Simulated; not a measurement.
# armchair BAs nanoribbon (N = 3, H/H2 edges): bands by functional and under strain, part 2 of 4

What gap, if any, does the armchair BAs nanoribbon (N = 3, H/H2 edges) have, and how does it change with the functional and under strain?

DFT PBE, plane waves, PAW; relaxation of a wire's period (the session's first sound run).

So far. Step 2 (Relaxing the period): The cell's length comes to 5.915 Å with no moment.

**3. The perfect wire**

This step: DFT PBE, plane waves, PAW; channels and complex bands of a perfect wire.

At the relaxed period the Bloch states of the perfect wire are found at each energy: those that move forward count the open channels, and those that decay describe how a disturbance dies away inside the wire itself. An energy step of 0.035 eV is under the 0.039 eV that the program asks for its thermal average at 300 K.

The input, input.yaml:

```yaml
crystal:
  lattice:
    - [12.489, 0.0, 0.0]
    - [0.0, 9.448, 0.0]
    - [0.0, 0.0, 5.9148176196]
  atoms:
    - { symbol: B, position: [0.381983778, 0.5, 0.995513785] }
    - { symbol: B, position: [0.666566087, 0.5, 0.984484329] }
    - { symbol: As, position: [0.385737642, 0.5, 0.32089449] }
    - { symbol: As, position: [0.65293164, 0.5, 0.334159227] }
    - { symbol: H, position: [0.717021907, 0.620772635, 0.434267455] }
    - { symbol: H, position: [0.717021907, 0.379227365, 0.434267455] }
    - { symbol: H, position: [0.280502132, 0.5, 0.44396138] }
    - { symbol: B, position: [0.512137257, 0.5, 0.509483802] }
    - { symbol: As, position: [0.517436797, 0.5, 0.834029341] }
    - { symbol: H, position: [0.297426007, 0.5, 0.901228191] }
    - { symbol: H, position: [0.713443576, 0.607588642, 0.936593367] }
    - { symbol: H, position: [0.713443576, 0.392411358, 0.936593367] }
kpoints:
  mp_grid: { grid: [1, 1, 14] }
  band_path: { path: ["Γ", Z], npoints: 50 }
scf:
  occupations: { method: fermi_dirac, width: 0.05 }
hamiltonian:
  xc: pbe
output:
  transmission:
    e_range: [-2, 2]
    de: 0.035
    kmesh: [1, 1]
    reduced_basis: true
    leads: [[0, 0]]
  dos: { e_range: [-5, 4] }
  write_potential: true
  write_density: true
  volumetric_format: npy
  elf: true
```

Run with:

```
$ dft run input.yaml --threads 8 --pin off --max-ram 16384MiB --backend cpu --events-out ev --progress --plain --runs-dir out
```

Numbers of over 12 decimals in the logs are rounded to 6 here.

Log:

```text
[...]
Crystal: 12 atoms, lattice volume = 697.925 Å³
Basis set: ecut = 420 eV, 13629 PW (Γ)
Bands: 42, of which v1, the nominal top of the filled ones, is band 30 counted from 1 (29 counted from 0)
Symmetry: 2 space group operations
[...]
k-points: 8 of 14 (time reversal used)
[...]
SCF iter   1: F=—  HF=-15129.060937 eV  |F-HF|=—  |Δ(HF+E_count)|=         —  Δρ=1.47e-3  dr2=4.04e-2  ethr=1.77e-3  ⟨swp⟩=7.5  Hψ=1630  notcnv=0  defer=9
[...]
SCF iter   8: F=-15129.065871 eV  HF=-15129.065871 eV  |F-HF|=5.31e-8  |Δ(HF+E_count)|=   3.94e-7  Δρ=1.79e-6  dr2=2.35e-8  ethr=1.67e-10  ⟨swp⟩=14.8  Hψ=1639  notcnv=0
SCF 1 converged in 8 iterations: F = -15129.065871 eV  dr2 = 2.35e-8
[...]
NSCF: frozen V_eff on 51 k-points
transmission: 8 of 48 steps passed
transmission: 16 of 48 steps passed
[...]
transmission: 48 of 48 steps passed
WARN: The output density's exchange-correlation potential varies sharply where the density is thin. Do not read a vacuum level from v_tot or v_xc, or from such a field of the output density. On a cell that repeats whose density bears no net charge and no dipole along the vacuum's axis use v_es (v_loc + v_h of the components); under efield.dipole_correction with no amplitude use v_es + v_field, which holds any externa [...]
Second SCF, for the conductance: iteration 1, dr2 2.390e-8 eV
Second SCF, for the conductance: iteration 2, dr2 6.978e-9 eV
Second SCF, for the conductance: iteration 3, dr2 1.743e-9 eV
transmission: 8 of 48 steps passed
transmission: 16 of 48 steps passed
[...]
transmission: 48 of 48 steps passed
SCF converged after 8 iterations
Free energy (F): -15129.065871 eV
[...]
Internal energy: -15129.065818 eV  (E = F + TS)
E sigma→0 (E₀):  -15129.065845 eV
Entropy (-TS):   -0.000052 eV (-0.004 meV/atom)
Fermi energy:    -2.109493 eV
[...]
--- Band table (eV; the first three rows and the last of 8) ---
  k-point 0: bands = [... 26 lower, -5.0204, -5.0189, -4.8670, -2.5127, -1.7055, 0.3308, 0.8781, 0.8941, ... 8 higher]
  k-point 1: bands = [... 26 lower, -5.0461, -5.0034, -4.8749, -2.6225, -1.5996, 0.3387, 0.8948, 0.9075, ... 8 higher]
  k-point 2: bands = [... 26 lower, -5.1273, -4.9529, -4.9052, -2.8581, -1.3749, 0.3573, 0.9289, 0.9322, ... 8 higher]
  k-point 7: bands = [... 26 lower, -5.6323, -5.4665, -4.4098, -3.9650, -0.3330, 0.3545, 0.3645, 0.5549, ... 8 higher]
--- Transmission ---
  basis      : 1027 plane waves across, 8 finite elements along
  points     : 1, standing for a mesh of 1 x 1
  filling    : by a second SCF (3 iterations) under fermi_dirac of width 0.025852 eV on a mesh of 1 x 1 x 25, whose Fermi level is -2.109402 eV
  energies   : 115 from -2.000000 to 1.990000 eV about the Fermi level, 0.035000 eV apart; the leads are filled to 0.000000 eV, and channels, transmission and decay are at -0.005000 eV
  crystal 0  : As3H6B3, at the sites [0, 0], period 5.9148 Å: whole cells are its period
    offset         : up to 0.0000 Å between an atom of the period and one for which it stands
    filled         : 0.3 meV over the level at which it is neutral
    channels       : 0.000000e0 a spin
    conductance    : 2.1904e7 S/m² at 300 K; may be off by some 0.4 % by where its bands' edges are placed, 0.0 % from the distance to neutral
    slowest decay  : 0.0966 /Å at (0.0000, 0.0000)
```

Elapsed: 99 s, on 8 threads of Intel Xeon Platinum 8488C (Sapphire Rapids), shared host; peak memory 2.3 GiB; 10 min of CPU time.

In the SCF lines HF is the Harris–Foulkes energy and dr2 the Hartree energy of the density residual, in eV; the loop may stop once dr2 is under the threshold and the program's other checks hold. Hψ counts applications of the Hamiltonian.

This step gave:

| Item | Value |
| --- | --- |
| channels at the energy nearest the Fermi level, one spin | 0 |
| conductance of the lead as this run defines it | 3.34e-7 G₀ |
| slowest decay in the lead at the energy nearest the Fermi level | 0.0966 Å⁻¹ |
| band gap | 0.8073 eV |

The open channels of the lead, one spin by energy, zero at the Fermi level:

energy (eV), open channels of the lead, one spin and a bar:
```
   -1.895       0.00 
   -1.790       1.00 ##############################
   -1.685       1.00 ##############################
   -1.615       1.00 ##############################
   -1.510       1.00 ##############################
   -1.405       1.00 ##############################
   -1.300       1.00 ##############################
   -1.195       1.00 ##############################
   -1.090       1.00 ##############################
   -0.985       1.00 ##############################
   -0.915       1.00 ##############################
   -0.810       1.00 ##############################
   -0.705       1.00 ##############################
   -0.600       1.00 ##############################
   -0.495       1.00 ##############################
   -0.390       0.00 
   -0.285       0.00 
   -0.215       0.00 
   -0.110       0.00 
   -0.005       0.00 
    0.100       0.00 
    0.205       0.00 
    0.310       0.00 
    0.415       1.00 ##############################
    0.485       1.00 ##############################
    0.590       1.00 ##############################
    0.695       1.00 ##############################
    0.800       1.00 ##############################
    0.905       1.00 ##############################
    1.010       1.00 ##############################
    1.115       1.00 ##############################
    1.185       1.00 ##############################
    1.290       1.00 ##############################
    1.395       1.00 ##############################
    1.500       1.00 ##############################
    1.605       1.00 ##############################
    1.710       1.00 ##############################
    1.815       0.00
```

The slowest values at each energy, most degenerate partners merged, listed up to 1.5 1/Å. Table of Im kz of the slowest decaying states by energy, zero at the Fermi level:

```csv
energy (eV),decay 1 (Å⁻¹),decay 2 (Å⁻¹),decay 3 (Å⁻¹),decay 4 (Å⁻¹)
-2.0000,0.0705,0.310,0.326,0.365
-1.7550,0.327,0.332,0.396,0.572
-1.5100,0.336,0.339,0.419,0.579
-1.2650,0.338,0.347,0.436,0.585
-0.9850,0.339,0.353,0.450,0.589
-0.7400,0.337,0.356,0.459,0.591
-0.4950,0.334,0.357,0.465,0.591
-0.2500,0.0756,0.329,0.356,0.468
-0.0050,0.0966,0.322,0.352,0.468
0.2400,0.0782,0.313,0.347,0.466
0.4850,0.303,0.340,0.462,0.573
0.7650,0.288,0.330,0.455,0.558
1.0100,0.273,0.318,0.446,0.538
1.2550,0.254,0.304,0.434,0.511
1.5000,0.233,0.287,0.419,0.479
1.7450,0.206,0.265,0.401,0.443
```

The electronic bands at the labelled points (eV, zero at the Fermi level):

```csv
point,band 27,band 28,band 29,band 30,band 31,band 32,band 33,band 34
Γ,-2.91,-2.91,-2.76,-0.40,0.40,2.44,2.99,3.00
halfway,-3.23,-2.92,-2.71,-1.15,1.12,2.49,2.97,3.07
Z,-3.52,-3.36,-2.30,-1.86,1.78,2.46,2.47,2.66
```

Electrostatic potential energy in the ca plane at fractional y = 0.500, with atoms of B and As and H within 0.2 Å of it. With pseudopotentials it is smooth inside the atoms' cores, unlike the true potential.

Ten even steps from '_' (-45 eV) to '@' (2 eV), each cell a mean:
```
@@@@@@@@@@@@@@@@@@@@@@@@@@@@@@@@
@@@@@@@@@@@@@@@@@@@@@@@@@@@@@@@@
@@@@@@@@@@@@@@@@@@@@@@@@@@@@@@@@
@@@@@@@@@@@@@@@@@@@@@@@@@@@@@@@@
@@@@@@@@@@@@@@@@@@@@@@@@@@@@@@@@
@@@@@@@@@@%%@@@@@@@@@@@@@@@@@@@@
++##%%##**++**##%%@@@@@@@@@@%%**
__--##++##@@%%++##@@@@@@@@%%==__
..++##++%%@@@@++##@@@@@@@@%%++..
##%%%%##++**++**%%%%@@%%##****##
%%@@@@@@%%%%##==::++##****%%##++
##@@@@@@@@%%**____..**++%%@@@@++
%%%%@@%%####**--::==##****##**++
--**##****##****%%%%@@%%%%##**==
__::**++@@@@%%++%%@@@@@@@@%%++__
..++##++**##****%%@@@@@@@@%%**::
%%@@@@%%##**++--##@@@@@@@@##..==
@@@@@@@@@@%%++::##@@@@@@@@%%**##
@@@@@@@@@@@@@@@@@@@@@@@@@@@@@@@@
@@@@@@@@@@@@@@@@@@@@@@@@@@@@@@@@
@@@@@@@@@@@@@@@@@@@@@@@@@@@@@@@@
@@@@@@@@@@@@@@@@@@@@@@@@@@@@@@@@
@@@@@@@@@@@@@@@@@@@@@@@@@@@@@@@@
@@@@@@@@@@@@@@@@@@@@@@@@@@@@@@@@
```
Columns run along c (5.9 Å; values clipped at the 3rd and 97th percentile), rows up along a (12.5 Å). Atoms in or near the plane, at fractional coordinates: B at (0.00, 0.38), B at (0.98, 0.67), As at (0.32, 0.39), As at (0.33, 0.65), H at (0.44, 0.28), B at (0.51, 0.51), As at (0.83, 0.52), H at (0.90, 0.30).

Valence density in the ca plane at fractional y = 0.500, with atoms of B and As and H within 0.2 Å of it. It is the smooth field of the valence electrons, not physical close to the nuclei.

Values in e/Å³, 24 rows by 16 columns, each cell a mean:
```
 0  0  0  0  0  0  0  0  0  0  0  0  0  0  0  0
 0  0  0  0  0  0  0  0  0  0  0  0  0  0  0  0
 0  0  0  0  0  0  0  0  0  0  0  0  0  0  0  0
 0  0  0  0  0  0  0  0  0  0  0  0  0  0  0  0
 0  0  0  0  0  0  0  0  0  0  0  0  0  0  0  0
 0  0  0  0  0  0  0  0  0  0  0  0  0  0  0  0
 0  0  0  0  1  1  1  0  0  0  0  0  0  0  0  1
 0  1  1  1  6 14  8  1  0  0  0  0  0  0  1  1
 1  1  1  1  9 21 12  2  0  0  0  0  0  0  1  1
 0  0  0  0  1  3  2  1  0  0  0  0  0  1  1  1
 0  0  0  0  0  0  1  1  1  1  1  1  4  9  5  1
 0  0  0  0  0  0  1  1  0  1  1  2 10 25 14  2
 0  0  0  0  0  1  1  1  1  1  1  1  2  5  3  1
 1  1  1  1  3  6  3  1  0  0  0  0  0  1  1  1
 0  1  1  2 14 25 10  1  0  0  0  0  0  0  1  1
 1  1  1  1  5  8  4  1  0  0  0  0  0  0  1  1
 1  0  0  0  0  1  1  1  0  0  0  0  0  1  2  1
 0  0  0  0  0  0  1  1  0  0  0  0  0  0  1  0
 0  0  0  0  0  0  0  0  0  0  0  0  0  0  0  0
 0  0  0  0  0  0  0  0  0  0  0  0  0  0  0  0
 0  0  0  0  0  0  0  0  0  0  0  0  0  0  0  0
 0  0  0  0  0  0  0  0  0  0  0  0  0  0  0  0
 0  0  0  0  0  0  0  0  0  0  0  0  0  0  0  0
 0  0  0  0  0  0  0  0  0  0  0  0  0  0  0  0
```
Columns run along c (5.9 Å), rows up along a (12.5 Å). Atoms in or near the plane, at fractional coordinates: B at (0.00, 0.38), B at (0.98, 0.67), As at (0.32, 0.39), As at (0.33, 0.65), H at (0.44, 0.28), B at (0.51, 0.51), As at (0.83, 0.52), H at (0.90, 0.30).

ELF in the ca plane at fractional y = 0.500, with atoms of B and As and H within 0.2 Å of it. It is the smooth field of the valence electrons, not physical close to the nuclei.

Ten even steps from '_' (0.00 × 1e-1) to '@' (9.98 × 1e-1), each cell a mean:
```
________________________________
________________________________
________________________________
________________________________
..__________________________....
--......::::--::..______..::--==
----++++++======--..____..--++==
__==%%##==::::==--..____..----__
::++%%##--::::++==::____::++++--
**++******++##%%##==----++##%%%%
**::..::==**%%##==++##**==--==**
==..____..==++::__==%%**::..::++
**--::::--**%%##==++##**====++##
++++**++====**##**==::::==**%%##
__++%%**::..::++==..____::++++::
==++##**==--++****::____==%%@@##
%%++----==##@@@@@@##__..##@@@@@@
%%--__..==%%@@@@@@%%..__##@@@@@@
**..____::##@@@@@@**____--@@@@@@
::________==##%%##::______==##**
____________::--::__________....
________________________________
________________________________
________________________________
```
Columns run along c (5.9 Å), rows up along a (12.5 Å). Atoms in or near the plane, at fractional coordinates: B at (0.00, 0.38), B at (0.98, 0.67), As at (0.32, 0.39), As at (0.33, 0.65), H at (0.44, 0.28), B at (0.51, 0.51), As at (0.83, 0.52), H at (0.90, 0.30).

By hand: a barrier of this wire, of length L, would pass T ∝ exp(−2κL) at this energy; with κ = 0.0966 Å⁻¹ one decade takes ln 10 / (2κ) = 11.9 Å.

At the computed energy nearest the Fermi level there are 0 channels a spin, and the thermal average gives 3.3e-7 G₀; the gap is 0.81 eV.

**4. Another level of theory, level LDA, cutoff 420 eV**

This step: DFT LDA, plane waves, PAW; bands of a perfect wire at the PBE geometry.

The atoms stay at the PBE geometry and the functional changes. At fixed atoms LDA and the gradient-corrected functionals usually give like bands; this run checks that. Against the first PBE run of this kind, the mesh along the wire has 11 points against 14.

Changes to input.yaml since step 3:

```diff
@@ -19,3 +19,3 @@
 kpoints:
-  mp_grid: { grid: [1, 1, 14] }
+  mp_grid: { grid: [1, 1, 11] }
   band_path: { path: ["Γ", Z], npoints: 50 }
@@ -24,14 +24,2 @@
 hamiltonian:
-  xc: pbe
-output:
-  transmission:
-    e_range: [-2, 2]
-    de: 0.035
-    kmesh: [1, 1]
-    reduced_basis: true
-    leads: [[0, 0]]
-  dos: { e_range: [-5, 4] }
-  write_potential: true
-  write_density: true
-  volumetric_format: npy
-  elf: true
+  xc: lda
```

Log:

```text
[...]
Crystal: 12 atoms, lattice volume = 697.925 Å³
Basis set: ecut = 420 eV, 13629 PW (Γ)
Bands: 42, of which v1, the nominal top of the filled ones, is band 30 counted from 1 (29 counted from 0)
Symmetry: 2 space group operations
[...]
k-points: 6 of 11 (time reversal used)
[...]
SCF iter   1: F=—  HF=-14860.433426 eV  |F-HF|=—  |Δ(HF+E_count)|=         —  Δρ=4.28e-3  dr2=1.64e-1  ethr=1.77e-3  ⟨swp⟩=7.5  Hψ=1223  notcnv=0  defer=8
[...]
SCF iter   8: F=-14860.396061 eV  HF=-14860.396061 eV  |F-HF|=1.20e-7  |Δ(HF+E_count)|=   6.14e-7  Δρ=2.61e-6  dr2=6.18e-8  ethr=1.67e-10  ⟨swp⟩=13.3  Hψ=1216  notcnv=0
SCF 1 converged in 8 iterations: F = -14860.396061 eV  dr2 = 6.18e-8
[...]
SCF converged after 8 iterations
Free energy (F): -14860.396061 eV
[...]
Internal energy: -14860.395998 eV  (E = F + TS)
E sigma→0 (E₀):  -14860.396030 eV
Entropy (-TS):   -0.000063 eV (-0.005 meV/atom)
Fermi energy:    -2.292037 eV
[...]
--- Band table (eV; the first three rows and the last of 6) ---
  k-point 0: bands = [... 26 lower, -5.1984, -5.1911, -4.9851, -2.6900, -1.8936, 0.1827, 0.6796, 0.7002, ... 8 higher]
  k-point 1: bands = [... 26 lower, -5.2316, -5.1635, -5.0070, -2.8556, -1.7345, 0.1929, 0.7011, 0.7224, ... 8 higher]
  k-point 2: bands = [... 26 lower, -5.3469, -5.0825, -5.0743, -3.1770, -1.4302, 0.2072, 0.7132, 0.7448, ... 8 higher]
  k-point 5: bands = [... 26 lower, -5.8316, -5.5770, -4.6202, -4.0836, -0.5656, 0.1234, 0.1650, 0.3607, ... 8 higher]
```

The job ended after 7.1 s (8 threads; peak memory 2.1 GiB).

Numbers from this step:

```yaml
band_gap: 0.7965 eV
```

Electronic bands along the path, in eV, zero at the Fermi level:

```csv
point,band 27,band 28,band 29,band 30,band 31,band 32,band 33,band 34
Γ,-2.91,-2.90,-2.69,-0.40,0.40,2.47,2.97,2.99
halfway,-3.20,-2.87,-2.70,-1.14,1.10,2.50,2.94,3.04
Z,-3.50,-3.33,-2.29,-1.84,1.77,2.38,2.42,2.67
```

The gap is 0.796 eV, against 0.807 eV under PBE at the relaxed period.

**5. Levels at the same atoms, level PBEsol, cutoff 420 eV**

This step: DFT PBEsol, plane waves, PAW; bands of a perfect wire at the PBE geometry.

The atoms stay at the PBE geometry and the functional changes. At fixed atoms LDA and the gradient-corrected functionals usually give like bands; this run checks that. Against the first PBE run of this kind, the mesh along the wire has 11 points against 14.

Changes to input.yaml since step 4:

```diff
@@ -24,2 +24,2 @@
 hamiltonian:
-  xc: lda
+  xc: pbesol
```

Log:

```text
[...]
Crystal: 12 atoms, lattice volume = 697.925 Å³
Basis set: ecut = 420 eV, 13629 PW (Γ)
Bands: 42, of which v1, the nominal top of the filled ones, is band 30 counted from 1 (29 counted from 0)
Symmetry: 2 space group operations
[...]
k-points: 6 of 11 (time reversal used)
[...]
--- Band table (eV; the first three rows and the last of 6) ---
  k-point 0: bands = [... 26 lower, -5.0436, -5.0319, -4.8463, -2.5376, -1.7294, 0.3590, 0.8765, 0.8885, ... 8 higher]
  k-point 1: bands = [... 26 lower, -5.0700, -5.0160, -4.8648, -2.7039, -1.5689, 0.3713, 0.8963, 0.9119, ... 8 higher]
  k-point 2: bands = [... 26 lower, -5.1929, -4.9351, -4.9276, -3.0269, -1.2613, 0.3927, 0.9048, 0.9382, ... 8 higher]
  k-point 5: bands = [... 26 lower, -5.6778, -5.4279, -4.4716, -3.9375, -0.3926, 0.3473, 0.3617, 0.5443, ... 8 higher]
[key lines of the parts left out:]
SCF converged after 8 iterations
Free energy (F): -14987.955815 eV
Fermi energy:    -2.133702 eV
```

It took 7.2 s on 8 threads; peak memory 2.1 GiB.

The gap is 0.808 eV, against 0.807 eV under PBE at the relaxed period.

**6. Levels at the same atoms, level r2SCAN, cutoff 500 eV**

This step: DFT r2SCAN, plane waves, PAW; bands of a perfect wire at the PBE geometry.

The atoms stay at the PBE geometry and the functional changes. r2SCAN also reads the kinetic-energy density; it often gives larger moments and wider gaps than PBE, at a higher cost. Against the first PBE run of this kind, the cutoff is 500 eV against 420 and the mesh along the wire has 11 points against 14.

Changes to input.yaml since step 5:

```diff
@@ -24,2 +24,2 @@
 hamiltonian:
-  xc: pbesol
+  xc: r2scan
```

Log:

```text
[...]
Crystal: 12 atoms, lattice volume = 697.925 Å³
Basis set: ecut = 500 eV, 17775 PW (Γ), exchange–correlation on 384×288×180 points (64 copies of the dense FFT grid, shifted against one another)
Bands: 42, of which v1, the nominal top of the filled ones, is band 30 counted from 1 (29 counted from 0)
Symmetry: 2 space group operations
[...]
k-points: 6 of 11 (time reversal used)
[...]
--- Band table (eV; the first three rows and the last of 6) ---
  k-point 0: bands = [... 26 lower, -5.2847, -5.2547, -5.1173, -2.6650, -1.6404, 0.7662, 1.1262, 1.2059, ... 8 higher]
  k-point 1: bands = [... 26 lower, -5.3070, -5.2556, -5.1275, -2.8250, -1.4857, 0.7762, 1.1439, 1.2254, ... 8 higher]
  k-point 2: bands = [... 26 lower, -5.4504, -5.1847, -5.1698, -3.1542, -1.1709, 0.7818, 1.1469, 1.2417, ... 8 higher]
  k-point 5: bands = [... 26 lower, -5.9453, -5.6877, -4.6780, -4.1133, -0.2658, 0.5969, 0.6575, 0.8539, ... 8 higher]
[key lines of the parts left out:]
SCF converged after 8 iterations
Free energy (F): -15156.857754 eV
Fermi energy:    -2.152916 eV
```

Elapsed: 14 s, on 8 threads; peak memory 3.4 GiB; 1.8 min of CPU time.

The electronic bands at the labelled points (eV, zero at the Fermi level):

```csv
point,band 27,band 28,band 29,band 30,band 31,band 32,band 33,band 34
Γ,-3.13,-3.10,-2.96,-0.51,0.51,2.92,3.28,3.36
halfway,-3.45,-3.12,-2.92,-1.27,1.24,2.92,3.23,3.41
Z,-3.76,-3.58,-2.49,-2.01,1.93,2.71,2.77,3.02
```

The gap is 1.02 eV, against 0.807 eV under PBE at the relaxed period.

(Part 2 of 4 ends here.)

[Logs are printed without paths, hosts, clocks, repeated set-up lines and the standing remarks that a program may print on its own settings, such as how far it seeks lower states.]

[Hosts, paths, dates, database ids (printed as entryN), source tags and the programs' standing remarks are cut or masked in the printed files.]
